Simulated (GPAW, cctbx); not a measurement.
## Bonding in (BaO)3(NaCl)3 as X-rays see it

Question: by how much does bonding change the X-ray structure factors of (BaO)3(NaCl)3, and what does a routine refinement make of it?

The cell is a (BaO)3(NaCl)3 superlattice along [001] of the rock-salt type, started at the mean lattice constant and relaxed freely, with no substrate. All numbers below are calculated.

## 1. Find the equilibrium geometry

The density hangs on the geometry, so cell and atoms are relaxed first, with the symmetry held. The cutoff is set higher than for the density because stress converges slowly with plane waves.

Settings: GPAW 26.7.0, PBE, 900 eV, 6×6×2 k-points (along the axes of the calculation cell), Fermi–Dirac width 0.05 eV, BFGS to 0.03 eV/Å.

```text
cell
1.0
     3.995153314    0.000000000    0.000000000
     0.000000000    3.995153314    0.000000000
     0.000000000    0.000000000   16.950000000
Ba O Na Cl
3 3 3 3
Direct
0.000000000 0.000000000 0.833333333
0.500000000 0.500000000 0.000000000
0.000000000 0.000000000 0.166666667
0.500000000 0.500000000 0.833333333
0.000000000 0.000000000 0.000000000
0.500000000 0.500000000 0.166666667
0.500000000 0.500000000 0.333333333
0.000000000 0.000000000 0.500000000
0.500000000 0.500000000 0.666666667
0.000000000 0.000000000 0.333333333
0.500000000 0.500000000 0.500000000
0.000000000 0.000000000 0.666666667
```

```console
$ OMP_NUM_THREADS=1 mpirun -n 4 gpaw python run.py > gpaw.log
```

```text
BFGS:    0      -55.598303        1.519251
BFGS:    1      -55.716262        1.199770
BFGS:    2      -55.923776        0.352105
BFGS:    3      -55.943935        0.392654
...
BFGS:   17      -56.036497        0.082531
BFGS:   18      -56.038424        0.056212
BFGS:   19      -56.039318        0.023237
cell  3.9513 3.9513 17.4353  90.00 90.00 90.00
volume 272.218 A^3, largest force 0.023 eV/A, largest stress 0.04 GPa
```

After 19 steps the volume has changed by +0.6 % and the energy by -0.441 eV; the largest stress left is 0.04 GPa. It took 29 min on 4 cores of Arm Neoverse V2 (shared host), peak memory 3.2 GiB.

Relaxed structure: P4/mmm (no. 123), a = 3.9513 Å, b = 3.9513 Å, c = 17.4353 Å, α = 90.00°, β = 90.00°, γ = 90.00°.

| atom | mult. | x | y | z |
| --- | --- | --- | --- | --- |
| Ba1 | 2 | 0 | 0 | 0.8416 |
| Ba2 | 1 | 1/2 | 1/2 | 0 |
| Cl1 | 2 | 0 | 0 | 0.3384 |
| Cl2 | 1 | 1/2 | 1/2 | 1/2 |
| Na1 | 2 | 1/2 | 1/2 | 0.3228 |
| Na2 | 1 | 0 | 0 | 1/2 |
| O1 | 2 | 1/2 | 1/2 | 0.8418 |
| O2 | 1 | 0 | 0 | 0 |

## 2. The all-electron density

X-rays see the whole electron density, so the PAW density is rebuilt with its core regions. Subtracting spherical free atoms from the same code cancels the cores and leaves the deformation density Δρ, the part due to bonding.

Settings: PBE, 550 eV, 6×6×2 k-points (along the axes of the calculation cell), Fermi–Dirac width 0.05 eV; primitive cell of 12 atoms.

```console
$ OMP_NUM_THREADS=1 mpirun -n 4 gpaw python run.py > gpaw.log
```

```text
|iter:   1|       0s |  -62.292901 | +0.02 |       |
|iter:   2|       4s |  -60.192472 | -1.26 | -1.04 |
|iter:   3|       8s |  -55.488490 | -0.84 | -1.10 |
...
|iter:   9|      34s |  -55.433268c| -5.72 | -3.48 |
|iter:  10|      38s |  -55.433277c| -6.84 | -3.86 |
|iter:  11|      42s |  -55.433278c| -7.59c| -4.44c|
```

```text
grid (48, 48, 192)  electrons 276.000  moved by bonding 2.808 e
deformation density beyond 0.5 A of the nuclei: max 0.156, min -0.045 e/A^3
atom        x       y       z   Voronoi charge  moment
Ba1    0.0000  0.0000  0.8416      0.271       0.00
Ba2    0.5000  0.5000  0.0000      0.347       0.00
Ba3    0.0000  0.0000  0.1584      0.271       0.00
Cl4    0.0000  0.0000  0.3384     -0.178       0.00
Cl5    0.5000  0.5000  0.5000     -0.266       0.00
Cl6    0.0000  0.0000  0.6616     -0.178       0.00
Na7    0.5000  0.5000  0.3228      0.355       0.00
Na8    0.0000  0.0000  0.5000      0.234       0.00
Na9    0.5000  0.5000  0.6772      0.355       0.00
O 10   0.5000  0.5000  0.8418     -0.438       0.00
O 11   0.0000  0.0000  0.0000     -0.333       0.00
O 12   0.5000  0.5000  0.1582     -0.438       0.00
mean inner potential of superposed free atoms 15.177 V
total magnetic moment 0.000 muB
```

Deformation density in a plane through the shortest contact of the Ba atom at the origin, in 0.01 e/Å³ (clipped at ±99); x from -1.6 to 4.4 Å, y from 2.4 down to -2.4 Å:

```text
 -1   2   9  13   .  13   9   2  -1  -1  -3   .  -3   3   1   0
 -2  -1   3   9  10   9   4   0  -2   0   0  -1   0   1  -1  -1
 -3  -3  -1   2   3   2   0  -3  -3  -2   0   1   0  -1  -2  -2
 -2  -3  -2   0   0   0  -2  -3  -2   0   2   4   2   0  -1  -2
  0  -2   0   0  -1   0   0  -2   0   4  10  11   9   4   0  -2
  2   0   0  -3   .  -3   0   0   2   9  13   .  11   8   2  -1
  3   0  -2   .   .   .  -2   0   3   9   .   .   .   7   3  -1
  2   0   0  -3   .  -3   0   0   2   9  13   .  11   8   2  -1
  0  -2   0   0  -1   0   0  -2   0   4  10  11   9   4   0  -2
 -2  -3  -2   0   0   0  -2  -3  -2   0   2   4   2   0  -1  -2
 -3  -3  -1   2   3   2   0  -3  -3  -2   0   1   0  -1  -2  -2
 -2  -1   3   9  10   9   4   0  -2   0   0  -1   0   1  -1  -1
 -1   2   9  13   .  13   9   2  -1  -1  -3   .  -3   3   1   0
```

Atoms in or within 0.15 Å of the plane: Ba (0.0, 0.0), O (2.8, 0.0) Å. Dots mark points within about 0.45 Å of a nucleus; large values next to them are atomic features.

O gains most (-0.40 e) and Na loses most (+0.31 e), in averages over each element's sites; O is the most electronegative element, but the order of the others doesn't follow electronegativity. Such charges fall far short of formal ones, since overlapping free atoms already put density on their neighbours. Along the shortest contact from the Ba atom at the map's origin, Ba–O at 2.76 Å, Δρ is +0.02 e/Å³ at the midpoint and highest, +0.13, 2.11 Å from Ba (points within 0.5 Å of a nucleus left out): little piles up between the atoms, as in an ionic contact (the run has a band gap). At the midpoints of other shortest contacts it is +0.02 (Cl–Na, 2.79 Å), +0.01 (Na–O, 2.87 Å) and +0.01 (Ba–Cl, 3.14 Å) e/Å³. Point values carry grid noise of about 0.01 e/Å³. The run needed 11 iterations, 56 s.

## 3. Structure factors

The Fourier components of Δρ, added to those of the free atoms, give the static X-ray structure factors; the Mott–Bethe relation turns them into the Fourier components V of the potential that fast electrons feel.

```text
static structure factors of the conventional cell: F in electrons, V (Mott-Bethe) in volts
   h  k  l      d  |F| table  |F| free   |F| DFT   change   |V| free  |V| DFT  change %
   0  0  1 17.4353    77.309    77.366    77.569    0.204     3.549    2.507    -29.4
   0  0  2  8.7177    11.054    11.066    11.221    0.155     0.486    0.288    -40.8
   0  0  3  5.8118    32.911    32.978    33.535    0.557     1.157    0.840    -27.4
   0  0  4  4.3588    17.851    17.856    18.114    0.259     0.660    0.577    -12.5
   1  0  0  3.9513    47.547    47.620    47.456   -0.164     1.677    1.720      2.6
   1  0  1  3.8536     1.885     1.891     1.838   -0.053     0.036    0.050     36.0
   1  0  2  3.5989    82.051    82.169    81.947   -0.222     2.750    2.798      1.8
   0  0  5  3.4871    36.769    36.736    37.360    0.624     0.764    0.636    -16.7
   1  0  3  3.2676   108.909   109.015   107.287   -1.727     2.795    3.106     11.1
   1  0  4  2.9275   109.652   109.807   109.259   -0.548     3.363    3.442      2.4
   0  0  6  2.9059   215.317   215.191   217.181    1.991     7.424    7.140     -3.8
   1  1  0  2.7940   219.634   219.497   221.308    1.811     7.427    7.189     -3.2
   1  1  1  2.7588    66.089    66.034    66.737    0.703     1.541    1.451     -5.8
   1  1  2  2.6607     9.079     9.080     9.129    0.049     0.282    0.276     -2.1
```

The largest X-ray change is +1.99 e on 006, 0.9 % of |F|. For electrons V goes as (Z − F)/g², so a change of F counts against Z − F, which is small at low angle and wherever the atoms' terms cancel: |V| of 002 moves by -40.8 % (0.49 to 0.29 V) against +1.4 % in |F|. The last three rows still change by up to 1.81 e; the table stops while the angles are still low. The tabulated Hartree–Fock atoms differ from the free DFT atoms by up to 0.16 e, so the choice of reference atom matters too.

## 4. What a spherical-atom refinement makes of it

Routine crystallography fits spherical atoms. To see the bias, intensities are simulated from tabulated atoms plus the DFT change ΔF, so that bonding alone can misfit (9108 reflections of the full sphere, merged to the counts below, to 0.5 Å, 1 % proportional noise plus counting noise, assumed isotropic U as listed, Δρ smeared by the mean U) and refined with cctbx over different ranges.

```csv
range,data,R1,GooF,U Ba1 (true 0.0066),U Ba2 (true 0.0066),U Cl1 (true 0.0101),U Cl2 (true 0.0101),largest shift (Å),"Δρ max, min (e/Å³)"
all data,781,0.0048,0.98,0.0066,0.0066,0.0101,0.0101,0.0012,"0.29, -0.32"
"low resolution, d > 0.84",199,0.0046,1.22,0.0065,0.0065,0.0102,0.0103,0.0021,"0.17, -0.16"
"high order, d < 0.75",512,0.0050,0.88,0.0066,0.0066,0.0101,0.0101,0.0014,"0.28, -0.28"
"occupancies free, d > 0.7",318,0.0043,1.07,0.0065,0.0066,0.0102,0.0100,0.0017,"0.19, -0.19"
```

With all data GooF is 0.98, so at this noise the bonding hardly shows; the top residual peak lies 1.31 Å from Ba and 1.44 Å from O, between them. No U is off by more than 3 s.u. at low resolution. With Ba1 held at 1 and the scale free, the other occupancies refine to Ba2 1.000(0.001), Cl1 1.002(0.002), Cl2 0.998(0.003) and Na1 0.997(0.003), on sites that are all full: they absorb part of the misfit, and only ratios to the fixed site mean anything.

## 5. Answer

Bonding moves 2.81 e in the primitive cell of (BaO)3(NaCl)3 and changes the structure factors of the conventional cell in the table above by at most 1.99 e (006, 0.9 %), and among reflections above 2 % of the strongest by up to 1.7 % (005). The shortest bond, Ba–O, has Δρ = +0.02 e/Å³ at its midpoint, which with the charge transfer marks a mainly ionic contact. With all data GooF is 0.98, so at this noise the bonding hardly shows. Limits: static density, frozen cores, no spin–orbit coupling.

[Outputs are excerpts: Python notices, other lines and further rows are left out; steps that failed or that the build refused (PBEsol, TPSS) are not shown.]

[Logs are printed without paths, hosts, clocks, repeated set-up lines and the standing remarks that a program may print on its own settings, such as how far it seeks lower states.]
